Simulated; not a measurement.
## CO on W(100): change of the work function

How does CO on the hollow site change the work function of W(100) as the layer fills?

Main program and level: unnamed code; plane-wave DFT, r2SCAN, built-in PAW, in the first sound run; inputs show where later runs differ.

### 1. Starting point

The cell holds 5 atoms: 5 W. Cell: a = 3.160 Å, b = 3.160 Å, c = 24.320 Å, α = 90.0°, β = 90.0°, γ = 90.0°. Vacuum lies along c.

### 2. The clean slab

The bare slab comes first, as the zero from which every change is counted. The two lowest layers are held at bulk places and the upper ones relax. The dipole correction removes the false field that a one-sided slab makes across the periodic vacuum, so each face gets a flat vacuum level of its own.

Contents of input.yaml:

```yaml
crystal:
  lattice:
    - [3.16, 0.0, 0.0]
    - [0.0, 3.16, 0.0]
    - [0.0, 0.0, 24.32]
  atoms:
    - { symbol: W, position: [0.0, 0.0, 0.3700657895] }
    - { symbol: W, position: [0.5, 0.5, 0.4350328947] }
    - { symbol: W, position: [0.0, 0.0, 0.5] }
    - { symbol: W, position: [0.5, 0.5, 0.5649671053] }
    - { symbol: W, position: [0.0, 0.0, 0.6299342105] }
kpoints:
  mp_grid: { grid: [10, 10, 1] }
hamiltonian:
  xc: r2scan
scf:
  occupations: { method: fermi_dirac, width: 0.1 }
  convergence: { dr2_threshold: 1.0e-08 }
efield:
  axis: 3
  dipole_correction: true
  ramp_position: 0.97
  ramp_width: 0.06
relax:
  f_tol: 0.02
  max_steps: 60
  constraints: [{ sites: [0, 1] }]
output:
  write_potential: true
  write_density: true
  volumetric_format: npy
```

Command:

```
dft run input.yaml --threads 4 --pin off --max-ram 12288MiB --backend cpu --events-out ev --progress --plain --runs-dir out
```

Numbers of over 12 decimals in the logs are rounded to 6 here.

The log of the run:

```text
Engine: dft, aarch64-unknown-linux-gnu
Pseudopotentials: kind: paw
Pseudopotential: W, paw, valence charge 14, recommended cutoff 500 eV (meta_gga), W.paw
Functional definition: r2SCAN
  parameter k0 = 0.174
  parameter k1 = 0.065
  parameter a1 = 4.9479
  exchange = r2scan_x(k0 = k0, k1 = k1, a1 = a1)
  correlation = r2scan_c
Crystal: 5 atoms, lattice volume = 242.850 Å³
Basis set: ecut = 500 eV, 6117 PW (Γ), exchange–correlation on 96×96×720 points (64 copies of the dense FFT grid, shifted against one another)
Bands: 42, of which v1, the nominal top of the filled ones, is band 35 counted from 1 (34 counted from 0)
Symmetry: 8 space group operations
k-points: 21 of 100
Non-local potential: W, projectors of the file, l = 0: 3, l = 1: 2, l = 2: 2, l = 3: 1
PAW form: soft (Blöchl's): semilocal exchange-correlation on the pseudo side does not see the compensation charge
PAW frozen core: W, regenerated for the run's functional (the file was generated under x = pbe(κ = 0.804, μ = 0.219515), c = pbe(β = 0.066725))
PAW one-centre angular grid: W, 590 points (default); XC on 160 Gauss nodes
Initial density: superposition of atomic densities (neutral atoms: chi_scale 0, normalization atom), corrected by the library's trained network
Initial wavefunctions: pseudopotential atomic-orbital guess
Functional: x = r2scan, c = r2scan; τ floored in thin density (d = 2e-4 eV/Å³)
SCF iter   1: F=—  HF=-51980.702501 eV  |F-HF|=—  |Δ(HF+E_count)|=         —  Δρ=7.08e-3  dr2=5.33e-1  dr2_τ=2.30e-1  ethr=1.77e-3  p=0.000 e·Å  D=7.74e-15 V/Å  ΔV_dip=-0.00 eV  dr2_dipole=1.03e-7  V_vac-E_F(+/−)=4.49/4.49 eV  ⟨swp⟩=8.8  Hψ=4350  notcnv=0
efield: sawtooth ramp at fractional position 0.9700 (set: `efield.ramp_position`, or a place that a band, a saddle search or an elastic batch's reference lends), width 0.0600; the density the first Hamiltonian is built on has a dipole p = 0.000 e·Å; the dipole correction subtracts the counter field D = 7.74e-15 V/Å, which shifts the + side's vacuum level by -0.00 eV against the − side's; the planar-averaged density in the ramp window peaks in size at 1.3e-5 e/Å³
preconditioner: auto → LDOS  [metal: Δε(μ)=0.028 eV  Ē_g=4.493 eV  σ=0.100 eV  W_gap=0.07  n_scr=44 (ndim 8)  ℏωp=13.1 eV  f_vac=0.578  D(μ)=6.56/eV (n_scr^D=44)  β→1.0]
SCF iter   2: F=—  HF=-51980.722653 eV  |F-HF|=—  |Δ(HF+E_count)|=   2.02e-2  Δρ=4.56e-3  dr2=1.34e-1  dr2_τ=1.84e-2  ethr=7.61e-4  p=-0.000 e·Å  D=-1.03e-5 V/Å  ΔV_dip=0.00 eV  dr2_dipole=2.11e-7  V_vac-E_F(+/−)=4.23/4.23 eV  ⟨swp⟩=3.1  Hψ=1560  notcnv=0
SCF iter   3: F=—  HF=-51980.719888 eV  |F-HF|=—  |Δ(HF+E_count)|=   2.77e-3  Δρ=1.36e-3  dr2=1.26e-2  dr2_τ=1.71e-3  ethr=1.91e-4  p=-0.000 e·Å  D=-4.72e-6 V/Å  ΔV_dip=0.00 eV  dr2_dipole=1.64e-8  V_vac-E_F(+/−)=4.26/4.26 eV  ⟨swp⟩=2.0  Hψ=1334  notcnv=0
SCF iter   4: F=—  HF=-51980.720743 eV  |F-HF|=—  |Δ(HF+E_count)|=   8.55e-4  Δρ=4.17e-4  dr2=6.45e-4  dr2_τ=1.10e-4  ethr=1.80e-5  p=-0.000 e·Å  D=-3.39e-6 V/Å  ΔV_dip=0.00 eV  dr2_dipole=6.69e-10  V_vac-E_F(+/−)=4.24/4.24 eV  ⟨swp⟩=2.3  Hψ=1205  notcnv=0
SCF iter   5: F=—  HF=-51980.721090 eV  |F-HF|=—  |Δ(HF+E_count)|=   3.47e-4  Δρ=1.84e-4  dr2=8.16e-5  dr2_τ=1.28e-5  ethr=9.21e-7  p=-0.000 e·Å  D=-2.15e-6 V/Å  ΔV_dip=0.00 eV  dr2_dipole=3.28e-10  V_vac-E_F(+/−)=4.22/4.22 eV  ⟨swp⟩=3.3  Hψ=1678  notcnv=0
SCF iter   6: F=—  HF=-51980.721234 eV  |F-HF|=—  |Δ(HF+E_count)|=   1.44e-4  Δρ=7.42e-5  dr2=1.13e-5  dr2_τ=1.56e-6  ethr=1.17e-7  p=-0.000 e·Å  D=-1.07e-6 V/Å  ΔV_dip=0.00 eV  dr2_dipole=1.01e-11  V_vac-E_F(+/−)=4.21/4.21 eV  ⟨swp⟩=2.9  Hψ=1644  notcnv=0
SCF iter   7: F=—  HF=-51980.721257 eV  |F-HF|=—  |Δ(HF+E_count)|=   2.29e-5  Δρ=2.26e-5  dr2=8.99e-7  dr2_τ=4.70e-8  ethr=1.61e-8  p=-0.000 e·Å  D=-5.24e-7 V/Å  ΔV_dip=0.00 eV  dr2_dipole=9.57e-13  V_vac-E_F(+/−)=4.21/4.21 eV  ⟨swp⟩=3.4  Hψ=1700  notcnv=0
SCF iter   8: F=—  HF=-51980.721341 eV  |F-HF|=—  |Δ(HF+E_count)|=   8.44e-5  Δρ=5.42e-6  dr2=1.30e-7  dr2_τ=4.75e-9  ethr=1.28e-9  p=-0.000 e·Å  D=-1.90e-7 V/Å  ΔV_dip=0.00 eV  dr2_dipole=2.87e-13  V_vac-E_F(+/−)=4.21/4.21 eV  ⟨swp⟩=3.6  Hψ=1958  notcnv=0
SCF iter   9: F=—  HF=-51980.721341 eV  |F-HF|=—  |Δ(HF+E_count)|=   1.15e-7  Δρ=2.01e-6  dr2=2.54e-8  dr2_τ=1.02e-9  ethr=1.86e-10  p=-0.000 e·Å  D=-7.59e-8 V/Å  ΔV_dip=0.00 eV  dr2_dipole=7.86e-14  V_vac-E_F(+/−)=4.21/4.21 eV  ⟨swp⟩=2.8  Hψ=1594  notcnv=0
SCF iter  10: F=-51980.721341 eV  HF=-51980.721341 eV  |F-HF|=4.37e-10  |Δ(HF+E_count)|=   1.12e-8  Δρ=8.32e-7  dr2=4.20e-9  dr2_τ=2.03e-10  ethr=1.43e-11  p=-0.000 e·Å  D=-3.06e-8 V/Å  ΔV_dip=0.00 eV  dr2_dipole=1.26e-13  V_vac-E_F(+/−)=4.21/4.21 eV  ⟨swp⟩=11.4  Hψ=6670  notcnv=0
SCF 1 converged in 10 iterations: F = -51980.721341 eV  dr2 = 4.20e-9
  greatest PAW one-centre occupation: 0.999 electrons in one spin orbital (limit 2), on the W atom at site 4 (counted from 0), in its partial waves of l = 0
relax step   1: F+E_penalty+E_count = -51980.72134117 eV  Δ(F+E_penalty+E_count) = +0.000e0 eV  max|allowed force component| = 1.766e0 eV/Å  Δτ_max = 0.0000 Å  (10 SCF iters, accepted)
Initial density: handed on by an earlier stage of this run
Initial wavefunctions: those handed on with the density
iter 1 solved again at ethr=1.87e-3 eV; its pass at ethr=3.10e-3 eV (dr2=1.31e0 eV) is discarded
SCF iter   1: F=—  HF=-51979.718544 eV  |F-HF|=—  |Δ(HF+E_count)|=         —  Δρ=1.27e-2  dr2=1.37e0  dr2_τ=7.24e0  ethr=1.87e-3  p=0.000 e·Å  D=1.00e-8 V/Å  ΔV_dip=-0.00 eV  dr2_dipole=1.79e-1  V_vac-E_F(+/−)=4.21/4.21 eV  ⟨swp⟩=1.2  Hψ=4022  notcnv=0
efield: sawtooth ramp at fractional position 0.9700 (set: `efield.ramp_position`, or a place that a band, a saddle search or an elastic batch's reference lends), width 0.0600; the density the first Hamiltonian is built on has a dipole p = 0.000 e·Å; the dipole correction subtracts the counter field D = 1.00e-8 V/Å, which shifts the + side's vacuum level by -0.00 eV against the − side's; the planar-averaged density in the ramp window peaks in size at 8.2e-7 e/Å³
preconditioner: auto → LDOS  [metal: Δε(μ)=0.030 eV  Ē_g=4.628 eV  σ=0.100 eV  W_gap=0.07  n_scr=44 (ndim 8)  ℏωp=13.1 eV  f_vac=0.587  D(μ)=5.28/eV (n_scr^D=14)  β→1.0]
SCF iter   2: F=—  HF=-51980.776392 eV  |F-HF|=—  |Δ(HF+E_count)|=    1.06e0  Δρ=7.01e-3  dr2=6.99e-1  dr2_τ=2.83e-2  ethr=1.87e-3  p=0.021 e·Å  D=1.54e-2 V/Å  ΔV_dip=-0.37 eV  dr2_dipole=2.07e-1  V_vac-E_F(+/−)=3.86/4.23 eV  ⟨swp⟩=3.0  Hψ=1745  notcnv=0
[...]
preconditioner: auto → LDOS  [metal: Δε(μ)=0.008 eV  Ē_g=4.574 eV  σ=0.100 eV  W_gap=0.02  n_scr=44 (ndim 8)  ℏωp=13.1 eV  f_vac=0.584  D(μ)=5.94/eV (n_scr^D=36)  β→1.0]
SCF iter   2: F=—  HF=-51980.896652 eV  |F-HF|=—  |Δ(HF+E_count)|=   4.11e-2  Δρ=1.10e-3  dr2=1.53e-2  dr2_τ=1.12e-3  ethr=1.85e-4  p=0.011 e·Å  D=7.84e-3 V/Å  ΔV_dip=-0.19 eV  dr2_dipole=3.01e-3  V_vac-E_F(+/−)=4.04/4.23 eV  ⟨swp⟩=1.9  Hψ=1137  notcnv=0
SCF iter   3: F=—  HF=-51980.895311 eV  |F-HF|=—  |Δ(HF+E_count)|=   1.34e-3  Δρ=4.25e-4  dr2=1.71e-3  dr2_τ=1.60e-4  ethr=2.18e-5  p=0.008 e·Å  D=6.09e-3 V/Å  ΔV_dip=-0.15 eV  dr2_dipole=1.16e-5  V_vac-E_F(+/−)=4.08/4.23 eV  ⟨swp⟩=3.0  Hψ=1542  notcnv=0
SCF iter   4: F=—  HF=-51980.895198 eV  |F-HF|=—  |Δ(HF+E_count)|=   1.13e-4  Δρ=1.04e-4  dr2=6.36e-5  dr2_τ=1.27e-5  ethr=2.44e-6  p=0.008 e·Å  D=5.96e-3 V/Å  ΔV_dip=-0.14 eV  dr2_dipole=3.49e-10  V_vac-E_F(+/−)=4.08/4.23 eV  ⟨swp⟩=2.3  Hψ=1206  notcnv=0
SCF iter   5: F=—  HF=-51980.895220 eV  |F-HF|=—  |Δ(HF+E_count)|=   2.23e-5  Δρ=4.54e-5  dr2=1.23e-5  dr2_τ=1.50e-6  ethr=9.08e-8  p=0.008 e·Å  D=5.76e-3 V/Å  ΔV_dip=-0.14 eV  dr2_dipole=2.84e-7  V_vac-E_F(+/−)=4.09/4.23 eV  ⟨swp⟩=2.5  Hψ=1523  notcnv=0
SCF iter   6: F=—  HF=-51980.895216 eV  |F-HF|=—  |Δ(HF+E_count)|=   3.89e-6  Δρ=1.49e-5  dr2=1.14e-6  dr2_τ=1.12e-7  ethr=1.76e-8  p=0.008 e·Å  D=5.59e-3 V/Å  ΔV_dip=-0.14 eV  dr2_dipole=2.41e-8  V_vac-E_F(+/−)=4.09/4.23 eV  ⟨swp⟩=2.4  Hψ=1333  notcnv=0
SCF iter   7: F=—  HF=-51980.895297 eV  |F-HF|=—  |Δ(HF+E_count)|=   8.04e-5  Δρ=5.45e-6  dr2=1.97e-7  dr2_τ=1.45e-8  ethr=1.64e-9  p=0.007 e·Å  D=5.49e-3 V/Å  ΔV_dip=-0.13 eV  dr2_dipole=9.74e-9  V_vac-E_F(+/−)=4.10/4.23 eV  ⟨swp⟩=3.0  Hψ=1621  notcnv=0
SCF iter   8: F=—  HF=-51980.895297 eV  |F-HF|=—  |Δ(HF+E_count)|=   6.97e-8  Δρ=2.21e-6  dr2=5.66e-8  dr2_τ=3.90e-9  ethr=2.82e-10  p=0.007 e·Å  D=5.44e-3 V/Å  ΔV_dip=-0.13 eV  dr2_dipole=1.57e-9  V_vac-E_F(+/−)=4.10/4.23 eV  ⟨swp⟩=2.8  Hψ=1546  notcnv=0
SCF iter   9: F=-51980.895297 eV  HF=-51980.895297 eV  |F-HF|=1.99e-9  |Δ(HF+E_count)|=   8.13e-9  Δρ=9.41e-7  dr2=6.08e-9  dr2_τ=8.79e-10  ethr=1.43e-11  p=0.007 e·Å  D=5.43e-3 V/Å  ΔV_dip=-0.13 eV  dr2_dipole=2.01e-11  V_vac-E_F(+/−)=4.10/4.23 eV  ⟨swp⟩=9.6  Hψ=6958  notcnv=0
SCF 5 converged in 9 iterations: F = -51980.895297 eV  dr2 = 6.08e-9
relax step   5: F+E_penalty+E_count = -51980.89529678 eV  Δ(F+E_penalty+E_count) = -2.264e-3 eV  max|allowed force component| = 6.886e-3 eV/Å  Δτ_max = 0.0256 Å  (9 SCF iters, accepted)
NSCF: frozen V_eff on 21 k-points
the search or the solves at the SCF's close seem to have found levels that the self-consistency loop had missed (the run counts 1). By its estimate they hold under 1e-12 electrons; where the run keeps them, the occupations were computed again with them
iter 1 solved again at ethr=8.68e-12 eV; its pass at ethr=3.10e-3 eV (dr2=6.07e-9 eV) is discarded
SCF iter   1: F=—  HF=-51980.895297 eV  |F-HF|=—  |Δ(HF+E_count)|=         —  Δρ=9.41e-7  dr2=6.08e-9  dr2_τ=8.79e-10  ethr=8.68e-12  p=0.007 e·Å  D=5.43e-3 V/Å  ΔV_dip=-0.13 eV  dr2_dipole=2.01e-11  V_vac-E_F(+/−)=4.10/4.23 eV  ⟨swp⟩=1.0  Hψ=3713  notcnv=0
efield: sawtooth ramp at fractional position 0.9700 (kept from the solve that this one continues, or follows in the run), width 0.0600; the density the first Hamiltonian is built on has a dipole p = 0.007 e·Å; the dipole correction subtracts the counter field D = 5.43e-3 V/Å, which shifts the + side's vacuum level by -0.13 eV against the − side's; the planar-averaged density in the ramp window peaks in size at 6.0e-7 e/Å³
preconditioner: auto → LDOS  [metal: Δε(μ)=0.086 eV  Ē_g=4.567 eV  σ=0.100 eV  W_gap=0.20  n_scr=44 (ndim 8)  ℏωp=13.1 eV  f_vac=0.583  D(μ)=5.89/eV (n_scr^D=36)  β→1.0]
SCF iter   2: F=-51980.895297 eV  HF=-51980.895297 eV  |F-HF|=5.64e-9  |Δ(HF+E_count)|=   2.28e-9  Δρ=8.84e-7  dr2=6.57e-9  dr2_τ=6.21e-10  ethr=8.68e-12  p=0.007 e·Å  D=5.42e-3 V/Å  ΔV_dip=-0.13 eV  dr2_dipole=5.40e-10  V_vac-E_F(+/−)=4.10/4.23 eV  ⟨swp⟩=10.9  Hψ=6388  notcnv=0
SCF 6 converged in 2 iterations: F = -51980.895297 eV  dr2 = 6.57e-9
NSCF: frozen V_eff on 21 k-points
the band table was solved once a step of the walk had ended and its energy, with any forces and stress, was formed, with the checks that follow a solve (4375 applications of the Hamiltonian). They found nothing against the state; the energy, forces and stress were not computed again (output.eigenvalues in the input reference)
WARN: The output density's exchange-correlation potential varies sharply where the density is thin. Do not read a vacuum level from v_tot or v_xc, or from such a field of the output density. On a cell that repeats whose density bears no net charge and no dipole along the vacuum's axis use v_es (v_loc + v_h of the components); under efield.dipole_correction with no amplitude use v_es + v_field, which holds any externa [...]
SCF converged after 2 iterations
Free energy (F): -51980.895297 eV
Harris-Foulkes:  -51980.895297 eV  (|F-HF|=5.64e-9)
Internal energy: -51980.707934 eV  (E = F + TS)
E sigma→0 (E₀):  -51980.801615 eV
Entropy (-TS):   -0.187363 eV (-37.473 meV/atom)
Fermi energy:    4.588037 eV
Dipole field:    D = 0.005452 V/Å  (p = 0.007317 e·Å, saw-weighted, corrected)
Work function:   Φ+ = 4.0965 eV   Φ− = 4.2291 eV
Levels:          The Fermi level and band energies are counted from a zero that moves with the ramp; work functions are not
--- Per-component energies (eV) ---
  E_band       = -1709.505304
  E_kinetic    = 2244.056299
  E_local      = -86756.332311  (includes V_loc(G=0)·N_el)
  E_nonlocal   = 11.979445
  E_hartree    = 42340.211893
  E_xc         = -1237.966331
  E_vxc        = -1290.175337  (∫ρ·V_xc dr)
  E_paw        = -42966.628913  (= ΣΔE_a)
  E_vpaw       = -666.839190  (= ΣTr[D̂ρ^β])
  E_aug_tail   = -0.000253  (compensation charges beyond the density's cutoff)
  E_vtau       = 67.367739  (kinetic-family band-sum trace: ∫τ·v_τ [+ j·A + Jᵃ·Aᵃ] dr)
  E_efield     = 0.000020  (sawtooth field / dipole correction)
  E_vefield    = 0.010543  (∫n·V_field dr)
  E_ewald      = 34386.911960
  E_core_change = -2.939744  (= ΣΔE_core)
  E_smearing   = -0.187363  (= −TS)
  E_closure    = 0.000000  (closes the sum)
  Σ components = -51980.895297   (vs F -51980.895297, Δ=0.00e0)
--- Forces (eV/Å), atoms counted from 1 ---
  atom   1  W      0.00000000     0.00000000     1.51362786
  atom   2  W     -0.00000000     0.00000000    -1.50722713
  atom   3  W     -0.00000000     0.00000000    -0.00184552
  atom   4  W      0.00000000    -0.00000000     0.00227287
  atom   5  W     -0.00000000    -0.00000000    -0.00687859
  max |Σ_I F_I| component: 5.05e-5 eV/Å
--- Band table (eV; the first three rows and the last of 21) ---
  k-point 0: bands = [... 31 lower, 3.8611, 3.8611, 4.2873, 4.4319, 4.5965, 4.6455, 4.6455, 4.6901, ... 3 higher]
  k-point 1: bands = [... 31 lower, 3.9148, 3.9287, 4.0441, 4.1782, 4.4696, 4.8163, 5.3190, 5.4146, ... 3 higher]
  k-point 2: bands = [... 31 lower, 3.5611, 3.6813, 3.8732, 3.8886, 5.0016, 5.3901, 5.4096, 5.6923, ... 3 higher]
  k-point 20: bands = [... 31 lower, 3.4824, 3.4824, 6.3830, 6.3830, 6.5974, 6.7498, 6.9997, 6.9997, ... 3 higher]
--- Relaxed structure (5 steps of the walk, 5 accepted, 0 SCFs on fresh bases) ---
  F+E_penalty+E_count = -51980.89529678 eV   max|allowed force component| = 6.886e-3 eV/Å
  atoms:
    - { symbol: W, position: [0.0, 0.0, 0.3700657895] }
    - { symbol: W, position: [0.500000, 0.500000, 0.435033] }
    - { symbol: W, position: [-1.4510349756259761e-18, 0.0, 0.499030] }
    - { symbol: W, position: [0.500000, 0.500000, 0.566356] }
    - { symbol: W, position: [-9.085479580254069e-18, 0, 0.623858] }
```

Wall time 66 s (4 threads of Arm Neoverse V1, shared host); peak memory 1 GiB; 4.2 min of CPU time.

Relaxation path:

```
step  energy less that of the first step (eV)  largest force component (eV/Å)
   1                                   0.0000                          1.7660
   2                                  -0.0001                          2.1330
   3                                  -0.1650                          0.2527
   4                                  -0.1717                          0.1539
   5                                  -0.1740                          0.0069
```

The run keeps the 8 symmetry operations that it works with, so distortions that break them were not tested.

The atoms that moved most (Å):

| atom | dx | dy | dz | length |
| --- | --- | --- | --- | --- |
| W5 | 0.000 | 0.000 | -0.148 | 0.148 |
| W4 | 0.000 | 0.000 | 0.034 | 0.034 |
| W3 | 0.000 | 0.000 | -0.024 | 0.024 |

Final coordinates:

```cif
data_structure
_symmetry_space_group_name_H-M 'P 1'
_symmetry_Int_Tables_number 1
_cell_length_a 3.1600
_cell_length_b 3.1600
_cell_length_c 24.3200
_cell_angle_alpha 90.000
_cell_angle_beta 90.000
_cell_angle_gamma 90.000
_cell_volume 242.85
loop_
_atom_site_label
_atom_site_type_symbol
_atom_site_fract_x
_atom_site_fract_y
_atom_site_fract_z
_atom_site_occupancy
W1 W 0.00000 0.00000 0.37007 1
W2 W 0.50000 0.50000 0.43503 1
W3 W 0.00000 0.00000 0.49903 1
W4 W 0.50000 0.50000 0.56636 1
W5 W 0.00000 0.00000 0.62386 1
```

Numbers from this step:

```
energy at zero smearing        : -51980.8016 eV
work function, upper face      : 4.096 eV
work function, lower face      : 4.229 eV
dipole along the normal        : 0.007317 e·Å
step between the vacuum levels : -0.1326 eV
```

Running mean over 1.58 Å of the planar mean; the ramp of the sawtooth is left out. Table of electron's electrostatic potential energy less the Fermi level by z:

```csv
z (Å),electron's electrostatic potential energy less the Fermi level (eV)
3.0,4.23
3.5,4.23
4.0,4.23
4.5,4.23
5.0,4.22
5.5,4.20
6.0,4.14
6.5,3.95
7.0,3.39
7.5,1.67
8.0,-2.54
8.5,-7.90
9.0,-11.2
9.5,-12.0
10.0,-12.2
10.5,-12.4
11.0,-12.7
11.5,-12.7
12.0,-12.5
12.5,-12.1
13.0,-12.0
13.5,-12.4
14.0,-13.5
14.5,-14.0
15.0,-12.8
15.5,-9.63
16.0,-4.45
16.5,0.491
17.0,2.91
17.5,3.70
18.0,3.97
18.5,4.05
19.0,4.08
19.5,4.09
20.0,4.10
20.5,4.10
21.0,4.10
```

The relaxation took 5 steps and lowered the energy by 0.17 eV; the largest force on the free atoms ends at 0.0069 eV/Å.

The work function of the upper face is 4.10 eV.

(Continued in part 2 of 5.)

[Logs are printed without paths, hosts, clocks, repeated set-up lines and the standing remarks that a program may print on its own settings, such as how far it seeks lower states.]

[Hosts, paths, dates, database ids (printed as entryN), source tags and the programs' standing remarks are cut or masked in the printed files.]

[Maps of the electrostatic potential energy from the program leave out the sawtooth potential of an applied field or a dipole correction, so their vacuum need not be flat; planar profiles and work functions include it.]
